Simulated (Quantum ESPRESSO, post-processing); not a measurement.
# 1T-ZrS2, layer by layer, part 4 of 7

Wanted: polarisability and band edges of 1T-ZrS2, layer by layer.

Quantum ESPRESSO 7.5; plane-wave DFT, PBE, GBRV ultrasoft pseudopotentials.

So far. Step 3 (SCF with pw.x, 1 layer: no field): The run needed 13 iterations to bring the estimated error under 1e-09 Ry; the largest force on any atom, held or free, is 0.08 eV/Å. Step 7 (Electrostatic potential, 1 layer): The slope in the vacuum is 0.100 eV/Å for an applied 0.10 V/Å, as it should be.

## Step 8: Bands along a path, 1 layer: no field

A bands run reads the converged density and follows the path given under K_POINTS.

Input file n1.f0.bands.in:

```
&control
  prefix = 'n1.f0.bands'
  outdir = './out'
  pseudo_dir = './pseudo'
  calculation = 'bands'
  tefield = .true.
  dipfield = .true.
/
&system
  ibrav = 0
  nat = 3
  ntyp = 2
  ecutwfc = 40
  ecutrho = 200
  occupations = 'smearing'
  smearing = 'fd'
  degauss = 0.004
  edir = 3
  emaxpos = 0.97
  eopreg = 0.04
  eamp = 0.0
  nbnd = 16
/
&electrons
  conv_thr = 1e-07
  mixing_beta = 0.4
  electron_maxstep = 120
  mixing_mode = 'local-TF'
/
ATOMIC_SPECIES
  S   32.0600  s_pbe_v1.4.uspp.F.UPF
  Zr  91.2240  zr_pbe_v1.uspp.F.UPF
CELL_PARAMETERS angstrom
  3.64791669700000 0.00000000000000 0.00000000000000
  -1.82395834800000 3.15918853000000 0.00000000000000
  0.00000000000000 0.00000000000000 20.15080413000000
ATOMIC_POSITIONS crystal
  S   0.666666666700 0.333333333300 0.427650049800
  Zr  0.000000000000 0.000000000000 0.500000000000
  S   0.333333333300 0.666666666700 0.572349950200
K_POINTS crystal_b
4
  0.0000000000 0.0000000000 0.0000000000 12
  0.5000000000 0.0000000000 0.0000000000 12
  0.3333333333 0.3333333333 0.0000000000 12
  0.0000000000 0.0000000000 0.0000000000 1
```

Launch:

```console
$ cp -r out/n1.f0.save out/n1.f0.bands.save
$ cp out/n1.f0.xml out/n1.f0.bands.xml
$ OMP_NUM_THREADS=1 mpirun -n 4 pw.x -nk 4 -in n1.f0.bands.in > n1.f0.bands.out
```

What it wrote:

```text
[banner, memory and clock lines left out]
Program PWSCF v.7.5 starts

          URL

     Presently no symmetry can be used with electric field

     Atomic positions and unit cell read from directory:
     ./out/n1.f0.bands.save/

     G-vector sticks info

     bravais-lattice index     =            0
     lattice parameter (alat)  =       6.8936  a.u.
     unit-cell volume          =    1567.1459 (a.u.)^3
     number of atoms/cell      =            3
     number of atomic types    =            2
     number of electrons       =        24.00
     number of Kohn-Sham states=           16
     kinetic-energy cutoff     =      40.0000  Ry
     charge density cutoff     =     200.0000  Ry
     Exchange-correlation= SLA  PW   PBE  PBE
                           (   1   4   3   4   0   0   0)

     celldm(1)=   6.893563  celldm(2)=   0.000000  celldm(3)=   0.000000
     celldm(4)=   0.000000  celldm(5)=   0.000000  celldm(6)=   0.000000

     crystal axes: (cart. coord. in units of alat)
               a(1) = (   1.000000   0.000000   0.000000 )
               a(2) = (  -0.500000   0.866025   0.000000 )
               a(3) = (   0.000000   0.000000   5.523921 )

     reciprocal axes: (cart. coord. in units 2 pi/alat)
               b(1) = (  1.000000  0.577350 -0.000000 )
               b(2) = (  0.000000  1.154701  0.000000 )
               b(3) = (  0.000000 -0.000000  0.181031 )

     PseudoPot. # 1 for S  read from file:
     ./pseudo/s_pbe_v1.4.uspp.F.UPF
     Pseudo is Ultrasoft + core correction, Zval =  6.0
     Generated by new atomic code, or converted to UPF format
     Using radial grid of  907 points,  6 beta functions with:
                l(1) =   0
                l(2) =   0
                l(3) =   1
                l(4) =   1
                l(5) =   2
                l(6) =   2
     Q(r) pseudized with  8 coefficients,  rinner =    1.300   1.300   1.300
                                                       1.300   1.300

     PseudoPot. # 2 for Zr read from file:
     ./pseudo/zr_pbe_v1.uspp.F.UPF
     Pseudo is Ultrasoft + core correction, Zval = 12.0
     Generated by new atomic code, or converted to UPF format
     Using radial grid of  887 points,  6 beta functions with:
                l(1) =   0
                l(2) =   0
                l(3) =   1
                l(4) =   1
                l(5) =   2
                l(6) =   2
     Q(r) pseudized with  6 coefficients,  rinner =    1.200   1.200   1.200
                                                       1.200   1.200

     atomic species   valence    mass     pseudopotential
     S                 6.00    32.06000     S ( 1.00)
     Zr               12.00    91.22400     Zr( 1.00)

     No symmetry found

   Cartesian axes

     site n.     atom                  positions (alat units)
         1        S      tau(   1) = (   0.5000000   0.2886751   2.3623051  )
         2        Zr     tau(   2) = (   0.0000000   0.0000000   2.7619606  )
         3        S      tau(   3) = (   0.0000000   0.5773503   3.1616160  )

     number of k points=    37  Fermi-Dirac smearing, width (Ry)=  0.0040
                       cart. coord. in units 2pi/alat
        k(    1) = (   0.0000000   0.0000000   0.0000000), wk =   0.0540541
        k(    2) = (   0.0416667   0.0240563   0.0000000), wk =   0.0540541
        k(    3) = (   0.0833333   0.0481125   0.0000000), wk =   0.0540541
        k(    4) = (   0.1250000   0.0721688   0.0000000), wk =   0.0540541
        k(    5) = (   0.1666667   0.0962250   0.0000000), wk =   0.0540541
        k(    6) = (   0.2083333   0.1202813   0.0000000), wk =   0.0540541
        k(    7) = (   0.2500000   0.1443376   0.0000000), wk =   0.0540541
        k(    8) = (   0.2916667   0.1683938   0.0000000), wk =   0.0540541
        k(    9) = (   0.3333333   0.1924501   0.0000000), wk =   0.0540541
        k(   10) = (   0.3750000   0.2165064   0.0000000), wk =   0.0540541
        k(   11) = (   0.4166667   0.2405626   0.0000000), wk =   0.0540541
        k(   12) = (   0.4583333   0.2646189   0.0000000), wk =   0.0540541
        k(   13) = (   0.5000000   0.2886751   0.0000000), wk =   0.0540541
        k(   14) = (   0.4861111   0.3127314   0.0000000), wk =   0.0540541
        k(   15) = (   0.4722222   0.3367877   0.0000000), wk =   0.0540541
        k(   16) = (   0.4583333   0.3608439   0.0000000), wk =   0.0540541
        k(   17) = (   0.4444444   0.3849002   0.0000000), wk =   0.0540541
        k(   18) = (   0.4305556   0.4089564   0.0000000), wk =   0.0540541
        k(   19) = (   0.4166667   0.4330127   0.0000000), wk =   0.0540541
        k(   20) = (   0.4027778   0.4570690   0.0000000), wk =   0.0540541
        k(   21) = (   0.3888889   0.4811252   0.0000000), wk =   0.0540541
        k(   22) = (   0.3750000   0.5051815   0.0000000), wk =   0.0540541
        k(   23) = (   0.3611111   0.5292377   0.0000000), wk =   0.0540541
        k(   24) = (   0.3472222   0.5532940   0.0000000), wk =   0.0540541
        k(   25) = (   0.3333333   0.5773503   0.0000000), wk =   0.0540541
        k(   26) = (   0.3055556   0.5292377   0.0000000), wk =   0.0540541
        k(   27) = (   0.2777778   0.4811252   0.0000000), wk =   0.0540541
        k(   28) = (   0.2500000   0.4330127   0.0000000), wk =   0.0540541
        k(   29) = (   0.2222222   0.3849002   0.0000000), wk =   0.0540541
        k(   30) = (   0.1944444   0.3367877   0.0000000), wk =   0.0540541
        k(   31) = (   0.1666667   0.2886751   0.0000000), wk =   0.0540541
        k(   32) = (   0.1388889   0.2405626   0.0000000), wk =   0.0540541
        k(   33) = (   0.1111111   0.1924501   0.0000000), wk =   0.0540541
        k(   34) = (   0.0833333   0.1443376   0.0000000), wk =   0.0540541
        k(   35) = (   0.0555556   0.0962250   0.0000000), wk =   0.0540541
        k(   36) = (   0.0277778   0.0481125   0.0000000), wk =   0.0540541
        k(   37) = (   0.0000000   0.0000000   0.0000000), wk =   0.0540541

     Dense  grid:    74787 G-vectors     FFT dimensions: (  32,  32, 180)

     Smooth grid:    53409 G-vectors     FFT dimensions: (  27,  27, 160)

     The potential is recalculated from file :
     ./out/n1.f0.bands.save/charge-density

     negative rho (up, down):  6.343E-02 0.000E+00

     Adding external electric field

     Computed dipole along edir(3) :
        Dipole                0.0000 Ry au,          0.0000 Debye
        Dipole field          0.0000 Ry au,

        Potential amp.       -0.0000 Ry
        Total length         36.5563 bohr

     Starting wfcs are   21 randomized atomic wfcs

     Band Structure Calculation
     Davidson diagonalization with overlap

     ethr =  4.17E-10,  avg # of iterations = 36.6

     End of band structure calculation

          k = 0.0000 0.0000 0.0000 (  6623 PWs)   bands (ev):

   -51.3418 -29.4090 -29.2511 -29.2511 -14.9213 -13.7652  -6.2498  -5.0920
    -5.0920  -3.3583  -2.4760  -2.4760  -0.7896  -0.7896   0.1030   2.7573

          k = 0.0417 0.0241 0.0000 (  6606 PWs)   bands (ev):

   -51.3415 -29.4080 -29.2560 -29.2522 -14.9030 -13.7678  -6.2268  -5.1370
    -5.0809  -3.3083  -2.6097  -2.5344  -0.7601  -0.7196   0.1277   2.6377

          k = 0.0833 0.0481 0.0000 (  6608 PWs)   bands (ev):

   -51.3405 -29.4049 -29.2701 -29.2552 -14.8490 -13.7755  -6.1594  -5.2505
    -5.0490  -3.1864  -2.9480  -2.6811  -0.7212  -0.5390   0.2040   2.3975

          k = 0.1250 0.0722 0.0000 (  6648 PWs)   bands (ev):

   -51.3388 -29.4001 -29.2924 -29.2600 -14.7623 -13.7875  -6.0518  -5.3902
    -5.0009  -3.4005  -3.0391  -2.8655  -0.7298  -0.3021   0.3242   2.1682

          k = 0.1667 0.0962 0.0000 (  6652 PWs)   bands (ev):

   -51.3367 -29.3938 -29.3213 -29.2662 -14.6481 -13.8021  -5.9169  -5.5176
    -4.9442  -3.8835  -3.0493  -2.9347  -0.7897  -0.0515   0.4678   2.0200

          k = 0.2083 0.1203 0.0000 (  6680 PWs)   bands (ev):

   -51.3343 -29.3869 -29.3543 -29.2735 -14.5141 -13.8165  -5.8076  -5.5750
    -4.8893  -4.3558  -3.2082  -2.9041  -0.8835   0.1850   0.6165   1.9989

          k = 0.2500 0.1443 0.0000 (  6666 PWs)   bands (ev):

   -51.3316 -29.3928 -29.3760 -29.2812 -14.3718 -13.8255  -5.8314  -5.4859
    -4.8474  -4.7584  -3.3275  -2.9645  -0.9908   0.3917   0.7581   2.1247

          k = 0.2917 0.1684 0.0000 (  6698 PWs)   bands (ev):

   -51.3290 -29.4268 -29.3695 -29.2890 -14.2394 -13.8185  -5.9347  -5.4317
    -4.9534  -4.8267  -3.4007  -3.1057  -1.0943   0.5633   0.8886   2.3843

          k = 0.3333 0.1925 0.0000 (  6716 PWs)   bands (ev):

   -51.3265 -29.4592 -29.3622 -29.2962 -14.1424 -13.7788  -6.1200  -5.4826
    -4.8747  -4.8282  -3.4316  -3.2938  -1.1844   0.7024   1.0091   2.7409

          k = 0.3750 0.2165 0.0000 (  6718 PWs)   bands (ev):

   -51.3244 -29.4870 -29.3558 -29.3024 -14.0946 -13.7033  -6.3557  -5.4698
    -4.8449  -4.7477  -3.4783  -3.4327  -1.2585   0.8134   1.1184   2.9844

          k = 0.4167 0.2406 0.0000 (  6708 PWs)   bands (ev):

   -51.3228 -29.5082 -29.3509 -29.3071 -14.0791 -13.6196  -6.5643  -5.3920
    -4.8664  -4.6913  -3.6042  -3.4200  -1.3158   0.8974   1.2097   3.0706

          k = 0.4583 0.2646 0.0000 (  6700 PWs)   bands (ev):

   -51.3218 -29.5215 -29.3478 -29.3101 -14.0761 -13.5580  -6.7021  -5.2917
    -4.8831  -4.7236  -3.6516  -3.4068  -1.3535   0.9511   1.2719   3.1278

          k = 0.5000 0.2887 0.0000 (  6694 PWs)   bands (ev):

   -51.3214 -29.5260 -29.3467 -29.3111 -14.0759 -13.5357  -6.7500  -5.2385
    -4.8894  -4.7605  -3.6581  -3.4014  -1.3668   0.9697   1.2941   3.1479

          k = 0.4861 0.3127 0.0000 (  6714 PWs)   bands (ev):

   -51.3214 -29.5253 -29.3466 -29.3125 -14.0721 -13.5375  -6.7409  -5.2577
    -4.8726  -4.7568  -3.6580  -3.4406  -1.3353   0.9651   1.2841   3.1105

          k = 0.4722 0.3368 0.0000 (  6706 PWs)   bands (ev):

   -51.3213 -29.5233 -29.3463 -29.3165 -14.0609 -13.5431  -6.7138  -5.3060
    -4.8310  -4.7464  -3.6587  -3.5498  -1.2480   0.9523   1.2543   3.0200

          k = 0.4583 0.3608 0.0000 (  6707 PWs)   bands (ev):

   -51.3211 -29.5198 -29.3458 -29.3231 -14.0425 -13.5524  -6.6691  -5.3686
    -4.7780  -4.7303  -3.7104  -3.6623  -1.1217   0.9348   1.2058   2.9088

          k = 0.4444 0.3849 0.0000 (  6713 PWs)   bands (ev):

   -51.3208 -29.5150 -29.3452 -29.3320 -14.0178 -13.5649  -6.6074  -5.4354
    -4.7210  -4.7115  -3.9013  -3.6722  -0.9727   0.9162   1.1406   2.7971

          k = 0.4306 0.4090 0.0000 (  6707 PWs)   bands (ev):

   -51.3206 -29.5090 -29.3444 -29.3429 -13.9874 -13.5806  -6.5296  -5.5007
    -4.6969  -4.6630  -4.1016  -3.6916  -0.8132   0.8995   1.0617   2.6974

          k = 0.4167 0.4330 0.0000 (  6703 PWs)   bands (ev):

   -51.3202 -29.5018 -29.3555 -29.3435 -13.9527 -13.5991  -6.4371  -5.5608
    -4.7067  -4.6050  -4.2815  -3.7232  -0.6517   0.8854   0.9732   2.6188

          k = 0.4028 0.4571 0.0000 (  6689 PWs)   bands (ev):

   -51.3199 -29.4936 -29.3693 -29.3426 -13.9149 -13.6198  -6.3311  -5.6135
    -4.7860  -4.5468  -4.3892  -3.7682  -0.4941   0.8720   0.8806   2.5695

          k = 0.3889 0.4811 0.0000 (  6709 PWs)   bands (ev):

   -51.3196 -29.4843 -29.3838 -29.3418 -13.8755 -13.6423  -6.2137  -5.6570
    -4.9448  -4.4884  -4.4104  -3.8262  -0.3462   0.7913   0.8554   2.5560

          k = 0.3750 0.5052 0.0000 (  6713 PWs)   bands (ev):

   -51.3193 -29.4742 -29.3987 -29.3410 -13.8364 -13.6661  -6.0868  -5.6905
    -5.1327  -4.4302  -4.3925  -3.8944  -0.2154   0.7156   0.8315   2.5822

          k = 0.3611 0.5292 0.0000 (  6715 PWs)   bands (ev):

   -51.3191 -29.4634 -29.4133 -29.3404 -13.7993 -13.6906  -5.9535  -5.7137
    -5.3186  -4.3745  -4.3642  -3.9670  -0.1128   0.6672   0.7976   2.6485

          k = 0.3472 0.5533 0.0000 (  6701 PWs)   bands (ev):

   -51.3189 -29.4520 -29.4273 -29.3400 -13.7662 -13.7151  -5.8199  -5.7268
    -5.4864  -4.3373  -4.3297  -4.0312  -0.0508   0.6605   0.7531   2.7507

          k = 0.3333 0.5774 0.0000 (  6687 PWs)   bands (ev):

   -51.3189 -29.4401 -29.4401 -29.3398 -13.7391 -13.7391  -5.7307  -5.7307
    -5.5876  -4.3180  -4.3180  -4.0598  -0.0324   0.6993   0.6993   2.8816

          k = 0.3056 0.5292 0.0000 (  6703 PWs)   bands (ev):

   -51.3191 -29.4606 -29.4155 -29.3405 -13.7832 -13.7100  -5.9088  -5.7177
    -5.3622  -4.4161  -4.3177  -3.9671  -0.0715   0.5717   0.8511   2.6218

          k = 0.2778 0.4811 0.0000 (  6711 PWs)   bands (ev):

   -51.3200 -29.4721 -29.3906 -29.3427 -13.8189 -13.7241  -6.0306  -5.6952
    -5.1029  -4.5223  -4.3799  -3.7916  -0.1333   0.4294   0.9973   2.4316

          k = 0.2500 0.4330 0.0000 (  6757 PWs)   bands (ev):

   -51.3214 -29.4728 -29.3674 -29.3458 -13.8436 -13.7874  -6.0322  -5.6885
    -4.9036  -4.5454  -4.4878  -3.5866  -0.1977   0.2821   1.0984   2.3009

          k = 0.2222 0.3849 0.0000 (  6739 PWs)   bands (ev):

   -51.3235 -29.4622 -29.3568 -29.3394 -13.8979 -13.8560  -5.9165  -5.7059
    -4.8702  -4.5395  -4.4586  -3.3695  -0.2691   0.1374   1.1685   2.1862

          k = 0.1944 0.3368 0.0000 (  6705 PWs)   bands (ev):

   -51.3261 -29.4410 -29.3627 -29.3201 -14.0459 -13.8567  -5.7278  -5.7080
    -5.0275  -4.4866  -4.2736  -3.1610  -0.3348   0.0031   1.1840   2.1019

          k = 0.1667 0.2887 0.0000 (  6715 PWs)   bands (ev):

   -51.3291 -29.4113 -29.3712 -29.3020 -14.2172 -13.8476  -5.7263  -5.5120
    -5.1669  -4.4261  -4.0172  -2.9901  -0.3779  -0.1154   1.0851   2.1182

          k = 0.1389 0.2406 0.0000 (  6671 PWs)   bands (ev):

   -51.3322 -29.3803 -29.3760 -29.2863 -14.3954 -13.8319  -5.6824  -5.6053
    -5.0508  -4.3033  -3.7140  -2.8906  -0.3991  -0.2228   0.8859   2.2339

          k = 0.1111 0.1925 0.0000 (  6647 PWs)   bands (ev):

   -51.3352 -29.3893 -29.3389 -29.2736 -14.5649 -13.8130  -5.8047  -5.5894
    -4.9668  -3.9952  -3.3866  -2.8877  -0.4171  -0.3386   0.6501   2.1267

          k = 0.0833 0.1443 0.0000 (  6625 PWs)   bands (ev):

   -51.3379 -29.3973 -29.3042 -29.2637 -14.7120 -13.7943  -5.9877  -5.4524
    -4.9878  -3.5417  -3.0643  -2.9776  -0.4783  -0.4606   0.4239   2.1507

          k = 0.0556 0.0962 0.0000 (  6625 PWs)   bands (ev):

   -51.3400 -29.4036 -29.2760 -29.2567 -14.8254 -13.7788  -6.1298  -5.2920
    -5.0375  -3.1405  -3.0566  -2.7662  -0.6264  -0.5595   0.2433   2.3415

          k = 0.0278 0.0481 0.0000 (  6603 PWs)   bands (ev):

   -51.3414 -29.4076 -29.2575 -29.2525 -14.8969 -13.7687  -6.2192  -5.1510
    -5.0773  -3.2928  -2.6492  -2.5552  -0.7438  -0.7062   0.1363   2.6063

          k = 0.0000 0.0000 0.0000 (  6623 PWs)   bands (ev):

   -51.3418 -29.4090 -29.2511 -29.2511 -14.9213 -13.7652  -6.2498  -5.0920
    -5.0920  -3.3583  -2.4760  -2.4760  -0.7896  -0.7896   0.1030   2.7573

     XML data file, pseudopotentials, collected wavefunctions

                                        0.00s GPU  (     433 calls)
```

Elapsed: 30 s, on 4 MPI ranks of Arm Neoverse N1, shared host; peak memory 0.31 GiB; 2 min of CPU time.

This step gave:

- dipole along the normal: 0 e·Å
- valence top, on the run's zero: -2.476 eV
- conduction bottom, on the run's zero: -1.367 eV

Band numbers count within the set of bands kept for display. Electronic bands along the path, in eV, zero at the highest filled level of the SCF mesh; v1 is the highest filled band, c1 the lowest empty one:

| point | v4 | v3 | v2 | v1 | c1 | c2 | c3 | c4 |
| --- | --- | --- | --- | --- | --- | --- | --- | --- |
| Γ | -2.62 | -0.88 | 0.00 | 0.00 | 1.69 | 1.69 | 2.58 | 5.23 |
| halfway | -2.37 | -2.28 | -0.85 | -0.49 | 1.49 | 2.87 | 3.23 | 4.60 |
| M | -2.41 | -2.28 | -1.18 | -0.93 | 1.11 | 3.45 | 3.77 | 5.62 |
| halfway | -2.23 | -2.13 | -1.81 | -1.25 | 1.82 | 3.36 | 3.45 | 5.09 |
| K | -3.11 | -1.84 | -1.84 | -1.58 | 2.44 | 3.18 | 3.18 | 5.36 |
| halfway | -2.69 | -1.95 | -1.54 | -0.51 | 2.10 | 2.36 | 3.56 | 4.59 |
| Γ | -2.62 | -0.88 | 0.00 | 0.00 | 1.69 | 1.69 | 2.58 | 5.23 |

The electronic bands as a text plot (rows in eV, shown from -4.3 to 4.5 only):

```
    4.3 |        +
    3.9 |                  ++++
    3.6 |             ++++++++++++++        ++++++++++
    3.2 |        ++++++++++       ++++++++++          ++++
    2.8 |   ++++++++                        ++++          ++++
    2.5 |+++   ++                      +++++++  ++++++        +++
    2.1 |   +++                     +++       ++++++++++++++
    1.7 |+++++++++                ++                        +++++
    1.4 |         +++++++      +++
    1.0 |                ++++++
    0.6 |
    0.3 |
   -0.1 |****                                                 ***
   -0.4 |   ********                                **********
   -0.8 |******  **************                 ****    **  *****
   -1.2 |               **************      ****      **  **
   -1.5 |      **                **   ******        **  **
   -1.9 |        *                 *********************
   -2.3 |        ********************         ****
   -2.6 |********   **     ****      **     **    ***************
   -3.0 |    **************    ******  *****        **********
   -3.4 |      *******               ***********************
   -3.7 |******       ***           ***     ****            *****
   -4.1 |                ***********
         Γ                   M           K                      Γ
```

Along this path the valence top lies at Γ and the conduction bottom at M.

## Step 9: Polarisability from the dipole between 0 and 0.1 V/A, 1 layer

Read from the output:

| Quantity | Value |
| --- | --- |
| change of slope in the vacuum | 0.10000 eV/Å |
| polarisability a cell | 4.341 Å³ |
| sheet polarisability 4πα/A | 4.734 Å |

Table of change of the potential energy, second field less first by z:

| z (Å) | change of the potential energy, second field less first (eV) |
| --- | --- |
| 0.0 | -0.385 |
| 0.5 | -0.721 |
| 1.0 | -0.671 |
| 1.5 | -0.621 |
| 2.0 | -0.571 |
| 2.5 | -0.521 |
| 3.0 | -0.471 |
| 3.5 | -0.421 |
| 4.0 | -0.371 |
| 4.5 | -0.321 |
| 5.0 | -0.271 |
| 5.5 | -0.221 |
| 6.0 | -0.171 |
| 6.5 | -0.123 |
| 7.0 | -0.0780 |
| 7.5 | -0.0410 |
| 8.0 | -0.0189 |
| 8.5 | -0.0102 |
| 9.0 | -0.00651 |
| 9.5 | -0.00442 |
| 10.0 | -6.8e-4 |
| 10.5 | 0.00351 |
| 11.0 | 0.00580 |
| 11.5 | 0.00871 |
| 12.0 | 0.0151 |
| 12.5 | 0.0327 |
| 13.0 | 0.0660 |
| 13.5 | 0.109 |
| 14.0 | 0.157 |
| 14.5 | 0.207 |
| 15.0 | 0.256 |
| 15.5 | 0.306 |
| 16.0 | 0.356 |
| 16.5 | 0.406 |
| 17.0 | 0.456 |
| 17.5 | 0.506 |
| 18.0 | 0.556 |
| 18.5 | 0.606 |
| 19.0 | 0.656 |
| 19.5 | 0.690 |
| 20.0 | -0.112 |

(Part 4 of 7 ends here.)

[Logs are printed without paths, hosts, clocks, repeated set-up lines and the standing remarks that a program may print on its own settings, such as how far it seeks lower states.]

[Hosts, paths, dates, database ids (printed as entryN), source tags and the programs' standing remarks are cut or masked in the printed files.]

[Maps of the electrostatic potential energy from the unnamed code leave out the sawtooth potential of an applied field or a dipole correction, so their vacuum need not be flat; planar profiles and work functions include it.]
